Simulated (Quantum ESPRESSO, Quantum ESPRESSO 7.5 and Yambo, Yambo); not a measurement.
# Quasiparticle gap of BaBr2 (1T monolayer) in Yambo

Wanted: ground state, empty states, screening and self-energy for BaBr2 (1T monolayer).

Main program and level: Quantum ESPRESSO 7.5 and Yambo 5.3.0; PBE and many-body steps on it, plane waves.

## Step 1: Set-up

The cell holds 3 atoms: 1 Ba and 2 Br. Cell: a = 4.968 Å, b = 4.968 Å, c = 17.000 Å, α = 90.0°, β = 90.0°, γ = 120.0°. Vacuum lies along c.

The structure was relaxed with PBE. The runs that relaxed it are not among those shown. Spin-orbit coupling is left out unless a step names it.

## Step 2: Ground state

This step: Quantum ESPRESSO 7.5; DFT, PBE, plane waves, norm-conserving pseudopotentials.

The ground-state density comes first.

Contents of pw.in:

```
&control
  calculation = 'scf'
  prefix = 'x'
  outdir = 'o'
  pseudo_dir = 'pseudo'
/
&system
  ibrav = 0
  nat = 3
  ntyp = 2
  ecutwfc = 76.0
  nbnd = 27
  force_symmorphic = .true.
/
&electrons
  conv_thr = 1e-10
  electron_maxstep = 80
  mixing_beta = 0.5
/
ATOMIC_SPECIES
  Ba 137.33 Ba.upf
  Br 79.904 Br.upf
CELL_PARAMETERS angstrom
  4.9675315101 -0.0000000000 0.0000000000
  -2.4837657550 4.3020084819 0.0000000000
  0.0000000000 0.0000000000 17.0000000000
ATOMIC_POSITIONS crystal
  Ba 0.0000000000 0.0000000000 0.5000000000
  Br 0.3333333333 0.6666666667 0.5907290675
  Br 0.6666666667 0.3333333333 0.4092709325
K_POINTS automatic
  9 9 1 0 0 0
```

Run with:

```
$ OMP_NUM_THREADS=1 mpirun -n 4 pw.x -nk 4 -in pw.in > pw.out
```

Output:

```text
Program PWSCF v.7.5 starts

     This program is part of the open-source Quantum ESPRESSO suite
     for quantum simulation of materials; please cite
         "P. Giannozzi et al., J. Phys.:Condens. Matter 21 395502 (2009);
         "P. Giannozzi et al., J. Phys.:Condens. Matter 29 465901 (2017);
         "P. Giannozzi et al., J. Chem. Phys. 152 154105 (2020);
     in publications or presentations arising from this work. More details at
     Message from routine setup:
     using ibrav=0 with symmetry is DISCOURAGED, use correct ibrav instead

     G-vector sticks info

     bravais-lattice index     =            0
     lattice parameter (alat)  =       9.3873  a.u.
     unit-cell volume          =    2451.6440 (a.u.)^3
     number of atoms/cell      =            3
     number of atomic types    =            2
     number of electrons       =        44.00
     number of Kohn-Sham states=           27
     kinetic-energy cutoff     =      76.0000  Ry
     charge density cutoff     =     304.0000  Ry
     scf convergence threshold =      1.0E-10
     mixing beta               =       0.5000
     number of iterations used =            8  plain     mixing
     Exchange-correlation= PBE
                           (   1   4   3   4   0   0   0)

     celldm(1)=   9.387274  celldm(2)=   0.000000  celldm(3)=   0.000000
     celldm(4)=   0.000000  celldm(5)=   0.000000  celldm(6)=   0.000000

     crystal axes: (cart. coord. in units of alat)
               a(1) = (   1.000000  -0.000000   0.000000 )
               a(2) = (  -0.500000   0.866025   0.000000 )
               a(3) = (   0.000000   0.000000   3.422223 )

     reciprocal axes: (cart. coord. in units 2 pi/alat)
               b(1) = (  1.000000  0.577350 -0.000000 )
               b(2) = (  0.000000  1.154701 -0.000000 )
               b(3) = ( -0.000000 -0.000000  0.292208 )
     Pseudo is Norm-conserving + core correction, Zval = 10.0
     Generated using ONCVPSP code by D. R. Hamann
     Using radial grid of 1958 points,  6 beta functions with:
     Pseudo is Norm-conserving + core correction, Zval = 17.0
     Generated using ONCVPSP code by D. R. Hamann
     Using radial grid of 1098 points,  6 beta functions with:
     Ba               10.00   137.33000     Ba( 1.00)
     Br               17.00    79.90400     Br( 1.00)

     12 Sym. Ops., with inversion, found

   Cartesian axes

     site n.     atom                  positions (alat units)
         1        Ba     tau(   1) = (   0.0000000   0.0000000   1.7111114  )
         2        Br     tau(   2) = (  -0.0000000   0.5773503   2.0216065  )
         3        Br     tau(   3) = (   0.5000000   0.2886751   1.4006164  )

     number of k points=    12
                       cart. coord. in units 2pi/alat
        k(    1) = (   0.0000000   0.0000000   0.0000000), wk =   0.0246914
        k(    2) = (   0.0000000   0.1283001   0.0000000), wk =   0.1481481
        k(    3) = (   0.0000000   0.2566001   0.0000000), wk =   0.1481481
        k(    4) = (   0.0000000   0.3849002   0.0000000), wk =   0.1481481
        k(    5) = (   0.0000000   0.5132002   0.0000000), wk =   0.1481481
        k(    6) = (   0.1111111   0.1924501   0.0000000), wk =   0.1481481
        k(    7) = (   0.1111111   0.3207501   0.0000000), wk =   0.2962963
        k(    8) = (   0.1111111   0.4490502   0.0000000), wk =   0.2962963
        k(    9) = (   0.1111111   0.5773503   0.0000000), wk =   0.1481481
        k(   10) = (   0.2222222   0.3849002   0.0000000), wk =   0.1481481
        k(   11) = (   0.2222222   0.5132002   0.0000000), wk =   0.2962963
        k(   12) = (   0.3333333   0.5773503   0.0000000), wk =   0.0493827

     Dense  grid:   219137 G-vectors     FFT dimensions: (  54,  54, 180)

     Initial potential from superposition of free atoms

     starting charge      43.9834, renormalised to      44.0000
     Starting wfcs are   23 randomized atomic wfcs +    4 random wfcs

     per-process dynamical memory:   160.3 Mb

     Self-consistent Calculation

     iteration #  1     ecut=    76.00 Ry     beta= 0.50

     Threshold (ethr) on eigenvalues was too large:
     Diagonalizing with lowered threshold

     total energy              =    -598.14840024 Ry
     estimated scf accuracy    <       0.07853074 Ry

     iteration #  2     ecut=    76.00 Ry     beta= 0.50

     total energy              =    -598.16211291 Ry
     estimated scf accuracy    <       0.00546869 Ry

     iteration #  3     ecut=    76.00 Ry     beta= 0.50

     total energy              =    -598.16308756 Ry
     estimated scf accuracy    <       0.00109959 Ry

     iteration #  4     ecut=    76.00 Ry     beta= 0.50

     total energy              =    -598.16322553 Ry
     estimated scf accuracy    <       0.00003629 Ry

     iteration #  5     ecut=    76.00 Ry     beta= 0.50

     total energy              =    -598.16323739 Ry
     estimated scf accuracy    <       0.00000420 Ry

     iteration #  6     ecut=    76.00 Ry     beta= 0.50

     total energy              =    -598.16323838 Ry
     estimated scf accuracy    <       0.00000026 Ry

     iteration #  7     ecut=    76.00 Ry     beta= 0.50

     total energy              =    -598.16323849 Ry
     estimated scf accuracy    <       0.00000004 Ry

     iteration #  8     ecut=    76.00 Ry     beta= 0.50

     total energy              =    -598.16323851 Ry
     estimated scf accuracy    <          7.8E-09 Ry

     iteration #  9     ecut=    76.00 Ry     beta= 0.50

     total energy              =    -598.16323851 Ry
     estimated scf accuracy    <          2.0E-10 Ry

     iteration # 10     ecut=    76.00 Ry     beta= 0.50

     End of self-consistent calculation

          k = 0.0000 0.0000 0.0000 ( 27347 PWs)   bands (ev):

   -62.0543 -62.0543 -62.0543 -62.0543 -62.0340 -62.0340 -62.0340 -62.0340
   -62.0264 -62.0264 -29.3711 -16.2531 -16.1197 -14.4934 -14.4934 -14.2574
    -4.7468  -4.7009  -4.7009  -3.8880  -3.8880  -3.8339   1.2332   1.8352
     1.8352   2.6616   2.6703

          k = 0.0000 0.1283 0.0000 ( 27407 PWs)   bands (ev):

   -62.0543 -62.0543 -62.0543 -62.0543 -62.0340 -62.0340 -62.0340 -62.0340
   -62.0264 -62.0264 -29.3698 -16.2356 -16.1606 -14.4993 -14.4493 -14.2882
    -4.7243  -4.6905  -4.6685  -3.9756  -3.9170  -3.8011   1.4340   1.7706
     1.9507   2.5749   2.6491

          k = 0.0000 0.2566 0.0000 ( 27395 PWs)   bands (ev):

   -62.0543 -62.0543 -62.0543 -62.0543 -62.0340 -62.0340 -62.0340 -62.0340
   -62.0264 -62.0264 -29.3667 -16.2681 -16.1745 -14.5142 -14.4196 -14.2964
    -4.7257  -4.6272  -4.5864  -4.1185  -3.9871  -3.7578   1.5380   2.0492
     2.2601   2.4603   2.7224

          k = 0.0000 0.3849 0.0000 ( 27412 PWs)   bands (ev):

     [... further k-points ...]

     highest occupied, lowest unoccupied level (ev):    -3.7578    1.2332

!    total energy              =    -598.16323851 Ry
     estimated scf accuracy    <          3.3E-11 Ry

     The total energy is the sum of the following terms:
     one-electron contribution =   -1267.82172226 Ry
     hartree contribution      =     619.64269557 Ry
     xc contribution           =    -102.47161417 Ry
     ewald contribution        =     152.48740234 Ry

     convergence has been achieved in  10 iterations

     XML data file, charge density, pseudopotentials, collected wavefunctions

=------------------------------------------------------------------------------=
   JOB DONE.
=------------------------------------------------------------------------------=
```

Run time: 45 s. Hardware: 4 MPI ranks of Arm Neoverse V2, shared host; peak memory 1 GiB.

This step gave:

| Property | Result |
| --- | --- |
| total energy | -8138.4255 eV |
| gap | 4.991 eV |
| k of the valence top | 0, 0.2222, 0 |
| k of the conduction bottom | 0, 0, 0 |
| least direct gap | 5.067 eV |

The gap is indirect, with the least direct gap 0.08 eV higher.

## Step 3: Bands along the symmetry lines

The cheap functional maps the bands first; the places of the edges decide which points the dearer methods must see.

Contents of pw.in:

```
&control
  calculation = 'bands'
  prefix = 'x'
  outdir = 'o'
  pseudo_dir = 'pseudo'
/
&system
  ibrav = 0
  nat = 3
  ntyp = 2
  ecutwfc = 76.0
  nbnd = 28
  force_symmorphic = .true.
/
&electrons
  conv_thr = 1e-9
  electron_maxstep = 80
  diago_full_acc = .true.
  diago_thr_init = 5e-6
/
ATOMIC_SPECIES
  Ba 137.33 Ba.upf
  Br 79.904 Br.upf
CELL_PARAMETERS angstrom
  4.9675315101 -0.0000000000 0.0000000000
  -2.4837657550 4.3020084819 0.0000000000
  0.0000000000 0.0000000000 17.0000000000
ATOMIC_POSITIONS crystal
  Ba 0.0000000000 0.0000000000 0.5000000000
  Br 0.3333333333 0.6666666667 0.5907290675
  Br 0.6666666667 0.3333333333 0.4092709325
K_POINTS crystal
  25
  0.00000000 0.00000000 0.00000000 1
  0.06250000 0.00000000 0.00000000 1
  0.12500000 0.00000000 0.00000000 1
  0.18750000 0.00000000 0.00000000 1
  0.25000000 0.00000000 0.00000000 1
  0.31250000 0.00000000 0.00000000 1
  0.37500000 0.00000000 0.00000000 1
  0.43750000 0.00000000 0.00000000 1
  0.50000000 0.00000000 0.00000000 1
  0.47916667 0.04166667 0.00000000 1
  0.45833333 0.08333333 0.00000000 1
  0.43750000 0.12500000 0.00000000 1
  0.41666666 0.16666666 0.00000000 1
  0.39583333 0.20833333 0.00000000 1
  0.37500000 0.25000000 0.00000000 1
  0.35416666 0.29166666 0.00000000 1
  0.33333333 0.33333333 0.00000000 1
  0.29166666 0.29166666 0.00000000 1
  0.25000000 0.25000000 0.00000000 1
  0.20833333 0.20833333 0.00000000 1
  0.16666666 0.16666666 0.00000000 1
  0.12500000 0.12500000 0.00000000 1
  0.08333333 0.08333333 0.00000000 1
  0.04166667 0.04166667 0.00000000 1
  0.00000000 0.00000000 0.00000000 1
```

Output:

```text
[banner, memory and clock lines left out]
Program PWSCF v.7.5 starts

     Atomic positions and unit cell read from directory:
     o/x.save/

     Message from routine setup:
     using ibrav=0 with symmetry is DISCOURAGED, use correct ibrav instead

     G-vector sticks info

     bravais-lattice index     =            0
     lattice parameter (alat)  =       9.3873  a.u.
     unit-cell volume          =    2451.6440 (a.u.)^3
     number of atoms/cell      =            3
     number of atomic types    =            2
     number of electrons       =        44.00
     number of Kohn-Sham states=           28
     kinetic-energy cutoff     =      76.0000  Ry
     charge density cutoff     =     304.0000  Ry
     Exchange-correlation= PBE
                           (   1   4   3   4   0   0   0)

     celldm(1)=   9.387274  celldm(2)=   0.000000  celldm(3)=   0.000000
     celldm(4)=   0.000000  celldm(5)=   0.000000  celldm(6)=   0.000000

     crystal axes: (cart. coord. in units of alat)
               a(1) = (   1.000000  -0.000000   0.000000 )
               a(2) = (  -0.500000   0.866025   0.000000 )
               a(3) = (   0.000000   0.000000   3.422223 )

     reciprocal axes: (cart. coord. in units 2 pi/alat)
               b(1) = (  1.000000  0.577350 -0.000000 )
               b(2) = (  0.000000  1.154701 -0.000000 )
               b(3) = ( -0.000000 -0.000000  0.292208 )
     Pseudo is Norm-conserving + core correction, Zval = 10.0
     Generated using ONCVPSP code by D. R. Hamann
     Using radial grid of 1958 points,  6 beta functions with:
     Pseudo is Norm-conserving + core correction, Zval = 17.0
     Generated using ONCVPSP code by D. R. Hamann
     Using radial grid of 1098 points,  6 beta functions with:
     Ba               10.00   137.33000     Ba( 1.00)
     Br               17.00    79.90400     Br( 1.00)

     12 Sym. Ops., with inversion, found

   Cartesian axes

     site n.     atom                  positions (alat units)
         1        Ba     tau(   1) = (   0.0000000   0.0000000   1.7111114  )
         2        Br     tau(   2) = (  -0.0000000   0.5773503   2.0216065  )
         3        Br     tau(   3) = (   0.5000000   0.2886751   1.4006164  )

     number of k points=    25
                       cart. coord. in units 2pi/alat
        k(    1) = (   0.0000000   0.0000000   0.0000000), wk =   0.0800000
        k(    2) = (   0.0625000   0.0360844   0.0000000), wk =   0.0800000
        k(    3) = (   0.1250000   0.0721688   0.0000000), wk =   0.0800000
[...]
[... 13 further rows ...]
        k(   24) = (   0.0416667   0.0721688   0.0000000), wk =   0.0800000
        k(   25) = (   0.0000000   0.0000000   0.0000000), wk =   0.0800000

     Dense  grid:   219137 G-vectors     FFT dimensions: (  54,  54, 180)

     The potential is recalculated from file :
     o/x.save/charge-density

     Starting wfcs are   23 randomized atomic wfcs +    5 random wfcs

     Band Structure Calculation

     End of band structure calculation

          k = 0.0000 0.0000 0.0000 ( 27347 PWs)   bands (ev):

   -62.0543 -62.0543 -62.0543 -62.0543 -62.0339 -62.0339 -62.0339 -62.0339
   -62.0263 -62.0263 -29.3711 -16.2531 -16.1197 -14.4934 -14.4934 -14.2574
    -4.7468  -4.7009  -4.7009  -3.8880  -3.8880  -3.8339   1.2332   1.8352
     1.8352   2.6616   2.6702   3.4981

          k = 0.0625 0.0361 0.0000 ( 27397 PWs)   bands (ev):

[...]
1.8724   2.6292   2.6605   3.5262

          k = 0.1250 0.0722 0.0000 ( 27399 PWs)   bands (ev):

[...]
1.9803   2.5578   2.6477   3.6126

[...]
k = 0.0417 0.0722 0.0000 ( 27371 PWs)   bands (ev):

[...]
1.8851   2.6214   2.6561   3.5352

          k = 0.0000 0.0000 0.0000 ( 27347 PWs)   bands (ev):

[...]
-62.0263 -62.0263 -29.3711 -16.2531 -16.1197 -14.4934 -14.4934 -14.2574
    -4.7468  -4.7009  -4.7009  -3.8880  -3.8880  -3.8339   1.2332   1.8352
     1.8352   2.6616   2.6702   3.4973

     XML data file, pseudopotentials, collected wavefunctions
```

Run time: 32 s. Hardware: 4 MPI ranks; peak memory 0.78 GiB.

This step gave:

| Property | Result |
| --- | --- |
| gap | 4.988 eV |
| k of the valence top | 0.125, 0.125, 0 |
| k of the conduction bottom | 0, 0, 0 |
| least direct gap | 5.067 eV |

The gap is 4.988 eV, −0.004 eV from the run before at this level.

The electronic bands at the labelled points (eV, zero at the top of the highest filled band):

| point | band 19 | band 20 | band 21 | band 22 | band 23 | band 24 | band 25 | band 26 |
| --- | --- | --- | --- | --- | --- | --- | --- | --- |
| Γ | -0.95 | -0.13 | -0.13 | -0.08 | 4.99 | 5.59 | 5.59 | 6.42 |
| halfway | -0.81 | -0.38 | -0.25 | 0.00 | 5.27 | 5.93 | 6.11 | 6.21 |
| M | -0.57 | -0.36 | -0.31 | -0.15 | 5.13 | 6.15 | 6.77 | 6.93 |
| halfway | -0.52 | -0.45 | -0.31 | -0.17 | 5.37 | 6.03 | 6.34 | 7.06 |
| K | -0.73 | -0.32 | -0.32 | -0.25 | 5.69 | 5.98 | 5.98 | 7.20 |
| halfway | -0.79 | -0.37 | -0.33 | 0.00 | 5.47 | 5.70 | 6.23 | 6.44 |
| Γ | -0.95 | -0.13 | -0.13 | -0.08 | 4.99 | 5.59 | 5.59 | 6.42 |

## Step 4: Empty states on the mesh, 6×6×1 mesh, 313 bands

The sums over transitions need many empty states on a uniform mesh; this step solves for them.

Contents of pw.in:

```
&control
  calculation = 'nscf'
  prefix = 'x'
  outdir = 'o'
  pseudo_dir = 'pseudo'
/
&system
  ibrav = 0
  nat = 3
  ntyp = 2
  ecutwfc = 76.0
  nbnd = 313
  force_symmorphic = .true.
/
&electrons
  conv_thr = 1e-9
  electron_maxstep = 80
  diago_full_acc = .true.
  diago_thr_init = 5e-6
/
ATOMIC_SPECIES
  Ba 137.33 Ba.upf
  Br 79.904 Br.upf
CELL_PARAMETERS angstrom
  4.9675315101 -0.0000000000 0.0000000000
  -2.4837657550 4.3020084819 0.0000000000
  0.0000000000 0.0000000000 17.0000000000
ATOMIC_POSITIONS crystal
  Ba 0.0000000000 0.0000000000 0.5000000000
  Br 0.3333333333 0.6666666667 0.5907290675
  Br 0.6666666667 0.3333333333 0.4092709325
K_POINTS automatic
  6 6 1 0 0 0
```

Output:

```text
[banner, memory and clock lines left out]
Program PWSCF v.7.5 starts

     Atomic positions and unit cell read from directory:
     o/x.save/

     Message from routine setup:
     using ibrav=0 with symmetry is DISCOURAGED, use correct ibrav instead

     G-vector sticks info

     bravais-lattice index     =            0
     lattice parameter (alat)  =       9.3873  a.u.
     unit-cell volume          =    2451.6440 (a.u.)^3
     number of atoms/cell      =            3
     number of atomic types    =            2
     number of electrons       =        44.00
     number of Kohn-Sham states=          313
     kinetic-energy cutoff     =      76.0000  Ry
     charge density cutoff     =     304.0000  Ry
     Exchange-correlation= PBE
                           (   1   4   3   4   0   0   0)

     celldm(1)=   9.387274  celldm(2)=   0.000000  celldm(3)=   0.000000
     celldm(4)=   0.000000  celldm(5)=   0.000000  celldm(6)=   0.000000

     crystal axes: (cart. coord. in units of alat)
               a(1) = (   1.000000  -0.000000   0.000000 )
               a(2) = (  -0.500000   0.866025   0.000000 )
               a(3) = (   0.000000   0.000000   3.422223 )

     reciprocal axes: (cart. coord. in units 2 pi/alat)
               b(1) = (  1.000000  0.577350 -0.000000 )
               b(2) = (  0.000000  1.154701 -0.000000 )
               b(3) = ( -0.000000 -0.000000  0.292208 )
     Pseudo is Norm-conserving + core correction, Zval = 10.0
     Generated using ONCVPSP code by D. R. Hamann
     Using radial grid of 1958 points,  6 beta functions with:
     Pseudo is Norm-conserving + core correction, Zval = 17.0
     Generated using ONCVPSP code by D. R. Hamann
     Using radial grid of 1098 points,  6 beta functions with:
     Ba               10.00   137.33000     Ba( 1.00)
     Br               17.00    79.90400     Br( 1.00)

     12 Sym. Ops., with inversion, found

   Cartesian axes

     site n.     atom                  positions (alat units)
         1        Ba     tau(   1) = (   0.0000000   0.0000000   1.7111114  )
         2        Br     tau(   2) = (  -0.0000000   0.5773503   2.0216065  )
         3        Br     tau(   3) = (   0.5000000   0.2886751   1.4006164  )

     number of k points=     7
                       cart. coord. in units 2pi/alat
        k(    1) = (   0.0000000   0.0000000   0.0000000), wk =   0.0555556
        k(    2) = (   0.0000000   0.1924501   0.0000000), wk =   0.3333333
        k(    3) = (   0.0000000   0.3849002   0.0000000), wk =   0.3333333
        k(    4) = (   0.0000000  -0.5773503   0.0000000), wk =   0.1666667
        k(    5) = (   0.1666667   0.2886751   0.0000000), wk =   0.3333333
        k(    6) = (   0.1666667   0.4811252   0.0000000), wk =   0.6666667
        k(    7) = (   0.3333333   0.5773503   0.0000000), wk =   0.1111111

     Dense  grid:   219137 G-vectors     FFT dimensions: (  54,  54, 180)

     The potential is recalculated from file :
     o/x.save/charge-density

     Starting wfcs are   23 randomized atomic wfcs +  290 random wfcs

     Band Structure Calculation

     End of band structure calculation

          k = 0.0000 0.0000 0.0000 ( 27347 PWs)   bands (ev):

   -62.0543 -62.0543 -62.0543 -62.0543 -62.0339 -62.0339 -62.0339 -62.0339
   -62.0263 -62.0263 -29.3711 -16.2531 -16.1197 -14.4934 -14.4934 -14.2574
    -4.7468  -4.7009  -4.7009  -3.8880  -3.8880  -3.8339   1.2332   1.8352
[...]
[... 28 further rows ...]
[...]
49.4199

          k = 0.0000 0.1925 0.0000 ( 27401 PWs)   bands (ev):

[...]
[... 28 further rows ...]
[...]
49.8264

          k = 0.0000 0.3849 0.0000 ( 27412 PWs)   bands (ev):

[...]
15.6071  15.9305  16.1136  16.2924  16.3741  16.5817  16.6718  17.0817
     [... 28 further rows ...]
    48.4995  48.5099  48.8074  48.9000  49.0585  49.1370  49.2750  49.3215
    49.3369

          k = 0.0000-0.5774 0.0000 ( 27424 PWs)   bands (ev):

     [... further k-points ...]

     highest occupied, lowest unoccupied level (ev):    -3.7570    1.2332

     XML data file, pseudopotentials, collected wavefunctions
```

Elapsed: 3.9 min, on 4 MPI ranks; peak memory 3.2 GiB.

Numbers from this step:

```yaml
gap: 4.990 eV
k_of_the_valence_top: 0.1667, 0.1667, 0
k_of_the_conduction_bottom: 0, 0, 0
least_direct_gap: 5.067 eV
k_points_computed: 7
lowest_point_of_the_top_converged_band_above_the_valence_top: 52.6714 eV
```

On this mesh the gap is 4.990 eV.

(Continued in part 2 of 2.)

[Paths, hosts, dates, memory and timing lines, banners, echoed tables and standing remarks are left out of the program output.]

[Logs are printed without paths, hosts, clocks, repeated set-up lines and the standing remarks that a program may print on its own settings, such as how far it seeks lower states.]

[Runs of the session that timed out or met a known fault of the program may be left out.]

[Hosts, paths, dates, database ids (printed as entryN), source tags and the programs' standing remarks are cut or masked in the printed files.]
